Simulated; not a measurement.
# SiGe (model cell, started as CsCl type), mode at q = (0, -0.5, -0.5) of 85.9i cm⁻¹, pattern of space group no. 129: energy from the parent against largest atomic shift, fitted and tested on a withheld row

System: SiGe (model cell, started as CsCl type), mode at q = (0, -0.5, -0.5) of 85.9i cm⁻¹, pattern of space group no. 129, 2 Si and 2 Ge in the cell. Cell as run: a = 3.199, b = 4.525, c = 4.525 Å, angles 90.0, 90.0, 90.0°, 4 atoms. From the study “SiGe (model cell, started as CsCl type): a soft mode frozen in”.

Method: DFT PBEsol, scalar-relativistic, plane waves, PAW. Settings shared by all rows: cutoff 420 eV, Methfessel-Paxton occupations, smearing width 0.2 eV. Each path keeps the symmetry of its pattern, so a lower phase may lie along a pattern not tried. The starting cell was built on a prototype and not taken from a measurement, so the phase need not exist.

The table, with one value held back:

| largest atomic shift (Å) | energy from the parent (meV/atom) |
| --- | --- |
| 0 | 0.00 |
| 0.04 | -0.32 |
| 0.08 | -1.24 |
| 0.14 | -3.66 |
| 0.22 | -8.19 |
| 0.32 | ? |
| 0.45 | -9.36 |
| 0.6 | 20.08 |

**Question.** Fit the rows given and predict the energy from the parent at largest atomic shift = 0.32 Å.

**Law.** Measured from the parent, where it is zero, the energy is expanded in even powers of the amplitude, as for a mode whose two signs are alike. In symbols, E = c2 u² + c4 u⁴ + c6 u⁶, with energy from the parent in meV/atom.

**Fit.** Least squares on 6 rows gives c2 = -210.195, c4 = 900.591 and c6 = -449.365.

| largest atomic shift (Å) | computed | fit | computed − fit |
| --- | --- | --- | --- |
| 0.04 | -0.32 | -0.334 | 0.014 |
| 0.08 | -1.24 | -1.308 | 0.068 |
| 0.14 | -3.66 | -3.777 | 0.117 |
| 0.22 | -8.19 | -8.115 | -0.075 |
| 0.45 | -9.36 | -9.366 | 0.006 |
| 0.6 | 20.08 | 20.081 | -0.001 |

The quadratic term is negative, so the parent is unstable along this mode; the fit's minimum lies at u = 0.359 Å, 13.1 meV/atom down.

**Prediction.** At largest atomic shift = 0.32 Å the law predicts -12.563 meV/atom. The computed value is -13.03 meV/atom, 0.467 below the prediction (3.7 % of it). The row lies between fitted rows, so this is an interpolation. The miss is 7.3 times the rms residual of the fit, 0.064.

So the prediction fails: the law follows the fitted rows but not this one.

Wall times in the study that this comes from, which may hold more runs than are used here (PBEsol, SiGe, cutoff 420 eV), all on 4 threads of Arm Neoverse V2, shared host:

| run | atoms | k-mesh | q-mesh | runs | wall time |
| --- | --- | --- | --- | --- | --- |
| SCF | 2 | 6×6×6 | – | 1 | 0.34 s |
| cell relaxation | 2 | 8×8×8 | – | 1 | 1.6 s |
| cell relaxation | 2 | 14×14×14 | – | 1 | 3.5 s |
| cell relaxation | 2 | 16×16×16 | – | 1 | 4.8 s |
| DFPT phonons | 2 | 16×16×16 | – | 1 | 12 s |
| DFPT phonons | 2 | 16×16×16 | 4×4×4 | 1 | 5.5 min |
| SCF | 8 | 10×10×10 | – | 8 | 8.6 to 11 s each |
| cell relaxation | 8 | 10×10×10 | – | 1 | 2.5 min |
| cell relaxation | 8 | 9×9×9 | – | 1 | 48 s |
| DFPT phonons | 8 | 9×9×9 | – | 1 | 11 min |
| SCF | 4 | 14×10×10 | – | 8 | 2.7 to 4.9 s each |

[Hosts, paths, dates, database ids (printed as entryN), source tags and the programs' standing remarks are cut or masked in the printed files.]
